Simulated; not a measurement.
# Band gap of InSe (P-6m2) from density functionals to GW

Aim: the gap of InSe (P-6m2) at several levels of theory on one structure, with the time that each takes.

Method: density functionals, hybrids and G0W0, plane waves, PAW.

### 1. The structure

It takes space group P-6m2 (No. 187, hexagonal). The conventional cell has a = 4.047 Å, b = 4.047 Å, c = 18.052 Å, α = 90.00°, β = 90.00°, γ = 120.00°. Nearest to In lie 3 Se at 2.65 Å and 1 In at 2.79 Å. Nearest to Se lie 3 In at 2.65 Å. Nearest to Se lie 3 In at 2.65 Å. Farther neighbours and most contacts between anions are not listed.

The cell and positions are those that the Materials Project relaxed with its own functionals (PBE, PBE+U or r2SCAN), kept fixed. At the settings of the band run the largest force is still 0.16 eV/Å.

The logs state that the PAW files were generated under PBE.

### 2. LDA on the 6×6×2 mesh

Levels along a band path and on the mesh show where this functional puts the band edges.

This step: DFT, LDA, plane waves, PAW; PAW set soft_1.

input.yaml reads:

```yaml
crystal:
  lattice:
    - [4.0473293151, 0.0, 0.0]
    - [-2.0236646576, 3.5050900044, 0.0]
    - [0.0, 0.0, 18.05206491]
  atoms:
    - { symbol: In, position: [0.0, 0.0, 0.57739368] }
    - { symbol: In, position: [0.0, 0.0, 0.42260632] }
    - { symbol: In, position: [0.33333333, 0.66666667, 0.92260951] }
    - { symbol: In, position: [0.33333333, 0.66666667, 0.07739049] }
    - { symbol: Se, position: [0.66666667, 0.33333333, 0.85300007] }
    - { symbol: Se, position: [0.66666667, 0.33333333, 0.14699993] }
    - { symbol: Se, position: [0.33333333, 0.66666667, 0.64701572] }
    - { symbol: Se, position: [0.33333333, 0.66666667, 0.35298428] }
kpoints:
  mp_grid: { grid: [6, 6, 2] }
  band_path:
    path:
      - [[0.0, 0.0, 0.0], [0.5, 0.0, 0.0], [0.33333333, 0.33333333, 0.0], [0.0, 0.0, 0.0], [0.0, 0.0, 0.5], [0.5, 0.0, 0.5], [0.33333333, 0.33333333, 0.5], [0.0, 0.0, 0.5]]
      - [[0.5, 0.0, 0.5], [0.5, 0.0, 0.0]]
      - [[0.33333333, 0.33333333, 0.5], [0.33333333, 0.33333333, 0.0]]
    npoints: 10
hamiltonian:
  xc: lda
  pseudopotentials: { kind: paw, paw: { folder: soft_1 }, xc_functional: pbe }
scf:
  occupations: { method: fermi_dirac, width: 0.02 }
  n_extra_bands: 6
output:
  eigenvalues: true
  forces: true
  stress: true
  write_density: true
  write_potential: true
  elf: true
  volumetric_format: npy
```

The run is started by

```
dft run input.yaml --threads 3 --pin off --max-ram 92160MiB --backend cuda --events-out ev --progress --plain --runs-dir out --devices 1 --max-vram 13GiB
```

Numbers of over 12 decimals in the logs are rounded to 6 here.

The program printed:

```text
scf.n_extra_bands = 6 over 58 filled bands (N_el = 116.0): the run solves 64 bands
GPUs: using 1 of 1 available (devices: 1).
Engine: dft, x86_64-unknown-linux-gnu
Pseudopotentials: kind: paw
Pseudopotential: In, paw, valence charge 13, recommended cutoff 420 eV (normal), soft_1/In.paw
Pseudopotential: Se, paw, valence charge 16, recommended cutoff 420 eV (normal), soft_1/Se.paw
Functional definition: SPW92
  exchange = slater_x
  correlation = pw_c
device memory: the entry about to start is reckoned to put 5.7 GiB on a device that reports 41.4 GiB free (of which the cap on the GPU budget leaves the run 13.0 GiB)
GPU FFT provider: cuFFT
GPU libraries: cuBLAS 13.8.2, cuFFT 12.4.0, cuSOLVER 12.3.4
Crystal: 8 atoms, lattice volume = 256.091 Å³
Basis set: ecut = 420 eV, 4981 PW (Γ)
Bands: 64, of which v1, the nominal top of the filled ones, is band 58 counted from 1 (57 counted from 0)
Symmetry: 12 space group operations
Space group: P-6m2 (ITA 187), of the structure as read, at distance tolerance 6.4e-5 Å
k-points: 14 of 72 (time reversal used)
Non-local potential: In, projectors of the file, l = 0: 2, l = 1: 2, l = 2: 2, l = 3: 1
Non-local potential: Se, projectors of the file, l = 0: 2, l = 1: 2, l = 2: 3, l = 3: 1
PAW form: soft (Blöchl's): semilocal exchange-correlation on the pseudo side does not see the compensation charge
PAW frozen core: In, regenerated for the run's functional, and the local potential with it (the file was generated under x = pbe(κ = 0.804, μ = 0.219515), c = pbe(β = 0.066725))
PAW frozen core: Se, regenerated for the run's functional, and the local potential with it (the file was generated under x = pbe(κ = 0.804, μ = 0.219515), c = pbe(β = 0.066725))
PAW one-centre angular grid: In, 590 points (default); XC on 64 Gauss nodes
PAW one-centre angular grid: Se, 590 points (default); XC on 64 Gauss nodes
Initial density: superposition of atomic densities (chi_scale 0.1, normalization cell, long waves kept (reshape's long-wave potential 0.79 eV rms))
Initial wavefunctions: pseudopotential atomic-orbital guess
GPU buffer pool allocated for 112500 grid points (all kernels)
GPU transforms: local potential and band sums: pruned to the plane-wave sphere, on 27×27×125
Functional: x = slater, c = lda
SCF iter   1: F=—  HF=-43370.925562 eV  |F-HF|=—  |Δ(HF+E_count)|=         —  Δρ=4.57e-2  dr2=3.00e1  ethr=3.10e-3  ⟨swp⟩=6.3  Hψ=3691  notcnv=0
preconditioner: auto → Resta (q_TF=auto, 2.391 Å⁻¹)  ε∞=3.3  [insulator: Δε(μ)=0.476 eV  Ē_g=13.199 eV  σ=0.020 eV  W_gap=1.00  n_scr=66 (ndim 8)  ℏωp=20.2 eV  f_vac=0.113  D(μ)=0.00/eV (n_scr^D=0)  ε∞_Penn≈3.3]
SCF iter   2: F=—  HF=-43365.882166 eV  |F-HF|=—  |Δ(HF+E_count)|=    5.04e0  Δρ=1.78e-2  dr2=7.88e-1  ethr=3.10e-3  ⟨swp⟩=4.9  Hψ=1934  notcnv=0  defer=27
SCF iter   3: F=—  HF=-43365.585897 eV  |F-HF|=—  |Δ(HF+E_count)|=   2.96e-1  Δρ=9.84e-3  dr2=2.18e-1  ethr=6.80e-4  ⟨swp⟩=2.6  Hψ=1965  notcnv=0  defer=27
SCF iter   4: F=—  HF=-43365.504939 eV  |F-HF|=—  |Δ(HF+E_count)|=   8.10e-2  Δρ=1.70e-3  dr2=1.61e-2  ethr=1.88e-4  ⟨swp⟩=3.0  Hψ=1738  notcnv=0  defer=27
SCF iter   5: F=—  HF=-43365.496815 eV  |F-HF|=—  |Δ(HF+E_count)|=   8.12e-3  Δρ=7.24e-4  dr2=1.86e-3  ethr=1.39e-5  ⟨swp⟩=2.4  Hψ=1745  notcnv=0  defer=27
SCF iter   6: F=—  HF=-43365.497391 eV  |F-HF|=—  |Δ(HF+E_count)|=   5.76e-4  Δρ=1.61e-4  dr2=2.19e-4  ethr=1.61e-6  ⟨swp⟩=2.0  Hψ=1034  notcnv=0  defer=27
SCF iter   7: F=—  HF=-43365.496821 eV  |F-HF|=—  |Δ(HF+E_count)|=   5.69e-4  Δρ=4.94e-5  dr2=1.69e-5  ethr=1.89e-7  ⟨swp⟩=2.8  Hψ=1323  notcnv=0  defer=27
SCF iter   8: F=—  HF=-43365.497214 eV  |F-HF|=—  |Δ(HF+E_count)|=   3.93e-4  Δρ=1.72e-5  dr2=1.82e-6  ethr=1.46e-8  ⟨swp⟩=2.0  Hψ=1406  notcnv=0  defer=27
SCF iter   9: F=—  HF=-43365.497214 eV  |F-HF|=—  |Δ(HF+E_count)|=   4.23e-9  Δρ=4.63e-6  dr2=2.30e-7  ethr=1.57e-9  ⟨swp⟩=2.0  Hψ=1357  notcnv=0  defer=27
SCF iter  10: F=-43365.497214 eV  HF=-43365.497214 eV  |F-HF|=3.56e-8  |Δ(HF+E_count)|=   1.52e-8  Δρ=2.24e-6  dr2=4.04e-8  ethr=8.62e-11  ⟨swp⟩=18.6  Hψ=10842  notcnv=0
SCF 1 converged in 10 iterations: F = -43365.497214 eV  dr2 = 4.04e-8
[...]
device memory: the entry about to start is reckoned to put 4.6 GiB on a device that reports 40.0 GiB free (of which the cap on the GPU budget leaves the run 13.0 GiB)
NSCF: frozen V_eff on 93 k-points
SCF converged after 10 iterations
Free energy (F): -43365.497214 eV
Harris-Foulkes:  -43365.497214 eV  (|F-HF|=3.56e-8)
Internal energy: -43365.497214 eV  (E = F + TS)
E sigma→0 (E₀):  -43365.497214 eV
Entropy (-TS):   -0.000000 eV (-0.000 meV/atom)
Fermi energy:    5.741019 eV
--- Per-component energies (eV) ---
  E_band       = -2005.748902
  E_kinetic    = 1319.043662
  E_local      = -17664.266801  (includes V_loc(G=0)·N_el)
  E_nonlocal   = -79.950431
  E_hartree    = 8516.493639
  E_xc         = -904.123885
  E_vxc        = -720.561198  (∫ρ·V_xc dr)
  E_paw        = -24461.022534  (= ΣΔE_a)
  E_vpaw       = -1893.001073  (= ΣTr[D̂ρ^β])
  E_aug_tail   = -0.001154  (compensation charges beyond the density's cutoff)
  E_ewald      = -10101.677288
  E_core_change = 10.007578  (= ΣΔE_core)
  E_smearing   = -0.000000  (= −TS)
  E_closure    = 0.000000  (closes the sum)
  Σ components = -43365.497214   (vs F -43365.497214, Δ=0.00e0)
--- Forces (eV/Å), atoms counted from 1 ---
  atom   1  In    -0.00000000     0.00000000    -0.01172366
  atom   2  In    -0.00000000     0.00000000     0.01172366
  atom   3  In    -0.00000000     0.00000000     0.01172094
  atom   4  In    -0.00000000     0.00000000    -0.01172094
  atom   5  Se     0.00000000    -0.00000000     0.15563160
  atom   6  Se     0.00000000    -0.00000000    -0.15563160
  atom   7  Se     0.00000000    -0.00000000    -0.15524064
  atom   8  Se     0.00000000    -0.00000000     0.15524064
  max |Σ_I F_I| component: 5.70e-17 eV/Å
--- Stress (GPa, compression-positive) ---
       -2.320139       0.000000       0.000000
       -0.000000      -2.320139       0.000000
        0.000000       0.000000      -2.140996
  P = ⅓ Tr σ = -2.2604 GPa (-22.604 kbar)
--- Band table (eV; the first three rows and the last of 14) ---
  k-point 0: bands = [... 54 lower, 4.5056, 4.5555, 4.5555, 5.4910, 5.9908, 6.8453, 7.5478, 7.5955, ... 2 higher]
  k-point 1: bands = [... 54 lower, 4.5380, 4.5380, 4.8784, 4.8901, 6.5195, 6.5349, 7.5756, 7.5818, ... 2 higher]
  k-point 2: bands = [... 54 lower, 4.2199, 4.2917, 4.7796, 5.3647, 7.1797, 7.5679, 8.2338, 8.3645, ... 2 higher]
  k-point 13: bands = [... 54 lower, 3.6230, 3.7279, 3.9136, 4.0154, 7.5157, 7.5867, 7.9955, 8.0794, ... 2 higher]
```

Run time: 13 s. Hardware: 1 × NVIDIA H100 80GB HBM3 (shared by 6 runs) with 3 threads of AMD EPYC 7R13 (Zen 3), shared host; peak memory 1.1 GiB; 28 s of CPU time.

The column dr2 measures how far the density is from self-consistency, as an energy; F and HF (Harris–Foulkes) agree once it is small.

Numbers from this step:

* pressure: -2.260 GPa
* filled bands: 58
* gap: 0.4998 eV
* valence top at: Γ
* conduction bottom at: Γ
* least direct gap: 0.4998 eV

Over mesh and path the gap is 0.500 eV, direct, at k = Γ.

### 3. LDA+SOC on the 6×6×2 mesh

This run has two-component orbitals with spin-orbit coupling.

This step: DFT, LDA with spin-orbit coupling, plane waves, PAW; PAW set soft_1.

input.yaml, the sections that differ from step 2:

```yaml
kpoints:
  mp_grid: { grid: [6, 6, 2] }
  band_path:
    path:
      - [0.0, 0.0, 0.0]
      - [0.5, 0.0, 0.0]
      - [0.33333333, 0.33333333, 0.0]
      - [0.0, 0.0, 0.5]
      - [0.5, 0.0, 0.5]
      - [0.33333333, 0.33333333, 0.5]
    npoints: 1
hamiltonian:
  xc: lda
  pseudopotentials: { kind: paw_fr, paw: { folder: soft_1 }, xc_functional: pbe }
scf:
  occupations: { method: fermi_dirac, width: 0.02 }
  n_extra_bands: 12
magnetization:
  noncollinear: true
  spin_orbit: true
# crystal, output: as in step 2
```

The program printed:

```text
[...]
GPUs: using 1 of 1 available (devices: 1).
[...]
non-collinear run that drives no moment, with spin-orbit: no starting moment large enough to seed its density (crystal.atoms[].spin), no starting occupations that ask for one, no magnetisation constraint and no magnetic field, so the semilocal B_xc is pinned to zero
[...]
GPU FFT provider: cuFFT
GPU libraries: cuBLAS 13.8.2, cuFFT 12.4.0, cuSOLVER 12.3.4
Crystal: 8 atoms, lattice volume = 256.091 Å³
Basis set: ecut = 420 eV, 4981 PW (Γ)
Bands: 128, of which v1, the nominal top of the filled ones, is band 116 counted from 1 (115 counted from 0)
Symmetry: 12 space group operations + 12 with time reversal
[...]
k-points: 14 of 72 (time reversal used)
Projection manifold: j_resolved (fully-relativistic pseudo-atomic orbitals)
[...]
atom   4  In    -0.00000000     0.00000000    -0.01664521
  atom   5  Se     0.00000000    -0.00000000     0.15959772
  atom   6  Se    -0.00000000    -0.00000000    -0.15959772
  atom   7  Se     0.00000000     0.00000000    -0.15910614
  atom   8  Se     0.00000000     0.00000000     0.15910614
  max |Σ_I F_I| component: 5.61e-17 eV/Å
--- Stress (GPa, compression-positive) ---
       -2.343173       0.000000       0.000000
        0.000000      -2.343173       0.000000
        0.000000       0.000000      -2.184158
  P = ⅓ Tr σ = -2.2902 GPa (-22.902 kbar)
--- Band table (eV; the first three rows and the last of 14) ---
  k-point 0: bands = [... 112 lower, 4.6997, 4.6997, 5.5247, 5.5247, 5.9942, 5.9942, 6.8468, 6.8468, ... 8 higher]
  k-point 1: bands = [... 112 lower, 4.9314, 4.9314, 4.9424, 4.9424, 6.5236, 6.5236, 6.5391, 6.5391, ... 8 higher]
  k-point 2: bands = [... 112 lower, 4.8032, 4.8032, 5.3762, 5.3762, 7.1846, 7.1846, 7.5686, 7.5686, ... 8 higher]
  k-point 13: bands = [... 112 lower, 3.8603, 3.9593, 3.9808, 4.0458, 7.4973, 7.5327, 7.5768, 7.5968, ... 8 higher]
[key lines of the parts left out:]
SCF converged after 10 iterations
Magnetization: |M| = 0.0000 μB,  M = (+0.0000, +0.0000, +0.0000) μB
Free energy (F): -43373.476426 eV
Fermi energy:    5.759480 eV
```

Run time: 14 s. Hardware: 1 × NVIDIA H100 80GB HBM3 (shared by 6 runs) with 3 threads; peak memory 1.4 GiB; 17 s of CPU time.

Numbers from this step:

- pressure: -2.290 GPa
- gap: 0.4695 eV
- valence top at: Γ
- conduction bottom at: Γ
- least direct gap: 0.4695 eV

Over mesh and listed points the gap is 0.469 eV, direct, at k = Γ. LDA+SOC against LDA: 0.469 − 0.500 = −0.031 eV, with the same mesh, set of files (read in its fully relativistic form for the spin-orbit run) and cutoff, and both edges at the same k points. The spin-orbit run sees mesh and listed points alone, so its gap is an upper bound: the coupling can move an edge off these points, the more so as this crystal has no centre of inversion, and the change over the zone, its sign included where it is small, is not known.

### 4. r2SCAN on the 6×6×2 mesh

r2SCAN is a meta-GGA: it depends on the kinetic-energy density as well as on the density and its gradient.

This step: DFT, r2SCAN, plane waves, PAW; PAW set soft_1.

Edit input.yaml of step 3 so:

```diff
@@ -26,10 +26,7 @@
 hamiltonian:
-  xc: lda
-  pseudopotentials: { kind: paw_fr, paw: { folder: soft_1 }, xc_functional: pbe }
+  xc: r2scan
+  pseudopotentials: { kind: paw, paw: { folder: soft_1 } }
 scf:
-  occupations: { method: fermi_dirac, width: 0.02 }
-  n_extra_bands: 12
-magnetization:
-  noncollinear: true
-  spin_orbit: true
+  occupations: { method: fixed }
+  n_extra_bands: 6
 output:
@@ -38,5 +35 @@
   stress: true
-  write_density: true
-  write_potential: true
-  elf: true
-  volumetric_format: npy
```

The program printed:

```text
[...]
GPUs: using 1 of 1 available (devices: 1).
[...]
GPU FFT provider: cuFFT
GPU libraries: cuBLAS 13.8.2, cuFFT 12.4.0, cuSOLVER 12.3.4
Crystal: 8 atoms, lattice volume = 256.091 Å³
Basis set: ecut = 500 eV, 6563 PW (Γ), exchange–correlation on 120×120×540 points (64 copies of the dense FFT grid, shifted against one another)
[...]
k-point 0: bands = [... 54 lower, 4.5539, 4.5539, 4.6204, 5.5511, 6.6900, 7.4359, 8.2762, 8.3200, ... 2 higher]
  k-point 1: bands = [... 54 lower, 4.5374, 4.5374, 5.0342, 5.0458, 7.1129, 7.1290, 8.2998, 8.3085, ... 2 higher]
  k-point 2: bands = [... 54 lower, 4.2182, 4.2886, 4.8621, 5.4192, 7.7827, 8.1312, 8.8282, 8.9536, ... 2 higher]
  k-point 13: bands = [... 54 lower, 3.6350, 3.7244, 3.9571, 4.0444, 7.8779, 7.9276, 8.5632, 8.6203, ... 2 higher]
[key lines of the parts left out:]
SCF converged after 10 iterations
Free energy (F): -44365.494953 eV
Fermi energy:    5.551056 eV
P = ⅓ Tr σ = -0.1299 GPa (-1.299 kbar)
```

It took 14 s on 1 × NVIDIA H100 80GB HBM3 (shared by 6 runs) with 3 threads; peak memory 1.3 GiB; 19 s of CPU time.

Numbers from this step:

| Property | Result |
| --- | --- |
| pressure | -0.1299 GPa |
| gap | 1.139 eV |
| valence top at | Γ |
| conduction bottom at | Γ |
| least direct gap | 1.139 eV |

Over mesh and listed points the gap is 1.139 eV, direct, at k = Γ. r2SCAN against LDA: 1.139 − 0.500 = +0.639 eV. The runs also differ in plane-wave cutoff (420 eV and 500 eV), so how much of this comes from the functional alone is not known.

### 5. HSE06 on the 6×6×2 mesh

HSE06 mixes in a quarter of exact exchange at short range.

This step: DFT, HSE06, plane waves, PAW; PAW set soft_1.

Edit input.yaml of step 4 so:

```diff
@@ -26,3 +26,3 @@
 hamiltonian:
-  xc: r2scan
+  xc: hse06
   pseudopotentials: { kind: paw, paw: { folder: soft_1 } }
@@ -33,3 +33 @@
   eigenvalues: true
-  forces: true
-  stress: true
```

The program printed:

```text
[...]
GPUs: using 1 of 1 available (devices: 1).
[...]
davidson cushion auto → on  (no smearing: the cushion is to keep the highest requested band from converging to the state above it; pin scf.eigensolver.cushion to override)
[...]
GPU FFT provider: cuFFT
GPU libraries: cuBLAS 13.8.2, cuFFT 12.4.0, cuSOLVER 12.3.4
Crystal: 8 atoms, lattice volume = 256.091 Å³
Basis set: ecut = 420 eV, 4981 PW (Γ)
[...]
E sigma→0 (E₀):  -44294.232939 eV
Fermi energy:    5.354904 eV
[...]
--- Band table (eV; the first three rows and the last of 14) ---
  k-point 0: bands = [... 54 lower, 4.3028, 4.3028, 4.3908, 5.3549, 6.8252, 7.6157, 8.3717, 8.4385, ... 2 higher]
  k-point 1: bands = [... 54 lower, 4.2853, 4.2853, 4.8305, 4.8421, 7.2583, 7.2742, 8.4109, 8.4199, ... 2 higher]
  k-point 2: bands = [... 54 lower, 3.9448, 4.0188, 4.6359, 5.2159, 7.9865, 8.3771, 9.0098, 9.1535, ... 2 higher]
  k-point 13: bands = [... 54 lower, 3.2949, 3.3712, 3.7282, 3.8005, 8.0529, 8.0970, 8.8531, 8.9264, ... 2 higher]
[key lines of the parts left out:]
Free energy (F): -44294.232939 eV
```

The job ended after 77 s (1 × NVIDIA H100 80GB HBM3 (shared by 6 runs) with 3 threads; peak memory 2.1 GiB; 2.4 min of CPU time).

This step gave:

```yaml
gap: 1.470 eV
valence_top_at: Γ
conduction_bottom_at: Γ
least_direct_gap: 1.470 eV
exact_exchange_fraction: 0.25
```

Over mesh and listed points the gap is 1.470 eV, direct, at k = Γ. HSE06 against LDA: 1.470 − 0.500 = +0.970 eV, with the same mesh, files and cutoff, and both edges at the same k points.

### 6. PBE0 on the 6×6×2 mesh

PBE0 mixes in a quarter of exact exchange at all distances.

This step: DFT, PBE0, plane waves, PAW; PAW set soft_1.

Edit input.yaml of step 5 so:

```diff
@@ -26,3 +26,3 @@
 hamiltonian:
-  xc: hse06
+  xc: pbe0
   pseudopotentials: { kind: paw, paw: { folder: soft_1 } }
```

The program printed:

```text
[...]
GPUs: using 1 of 1 available (devices: 1).
[...]
GPU FFT provider: cuFFT
GPU libraries: cuBLAS 13.8.2, cuFFT 12.4.0, cuSOLVER 12.3.4
Crystal: 8 atoms, lattice volume = 256.091 Å³
Basis set: ecut = 420 eV, 4981 PW (Γ)
Bands: 64, of which v1, the nominal top of the filled ones, is band 58 counted from 1 (57 counted from 0)
Symmetry: 12 space group operations
[...]
k-points: 14 of 72 (time reversal used)
[...]
E sigma→0 (E₀):  -44291.158562 eV
Fermi energy:    5.019799 eV
[...]
--- Band table (eV; the first three rows and the last of 14) ---
  k-point 0: bands = [... 54 lower, 3.9558, 3.9558, 4.0148, 5.0198, 7.1001, 7.9293, 8.6861, 8.7583, ... 2 higher]
  k-point 1: bands = [... 54 lower, 3.9370, 3.9370, 4.4797, 4.4910, 7.5486, 7.5644, 8.7293, 8.7382, ... 2 higher]
  k-point 2: bands = [... 54 lower, 3.5888, 3.6656, 4.2736, 4.8748, 8.3009, 8.7128, 9.3403, 9.4891, ... 2 higher]
  k-point 13: bands = [... 54 lower, 2.9172, 2.9965, 3.3631, 3.4379, 8.3727, 8.4174, 9.2033, 9.2803, ... 2 higher]
[key lines of the parts left out:]
Free energy (F): -44291.158562 eV
```

It took 55 s on 1 × NVIDIA H100 80GB HBM3 (shared by 6 runs) with 3 threads; peak memory 2.1 GiB.

This step gave:

| Quantity | Value |
| --- | --- |
| gap | 2.080 eV |
| valence top at | Γ |
| conduction bottom at | Γ |
| least direct gap | 2.080 eV |
| exact-exchange fraction | 0.25 |

Over mesh and listed points the gap is 2.080 eV, direct, at k = Γ. PBE0 against HSE06: 2.080 − 1.470 = +0.610 eV, with the same mesh, files and cutoff, and both edges at the same k points.

(Part 1 of 2 ends here.)

[Paths, hosts, dates, memory and timing lines, banners, echoed tables and standing remarks are left out of the program output.]

[Logs are printed without paths, hosts, clocks, repeated set-up lines and the standing remarks that a program may print on its own settings, such as how far it seeks lower states.]

[Runs of the session that timed out or met a known fault of the program may be left out.]

[Cells called generated may have been cut or substituted from an entry of the Crystallography Open Database or the Materials Project.]

[Hosts, paths, dates, database ids (printed as entryN), source tags and the programs' standing remarks are cut or masked in the printed files.]

[Where an RPA ε∞ is given, it is that of the G0W0 mesh and is not shown converged in it. Names of k-points follow the symmetry that the program found, which can be lower than the space group named. Band edges on a path are those of the sampled points; other points can move an edge, and change direct to indirect where valleys lie close.]

[Hybrid gaps are those of their k-mesh and are not shown converged in it.]
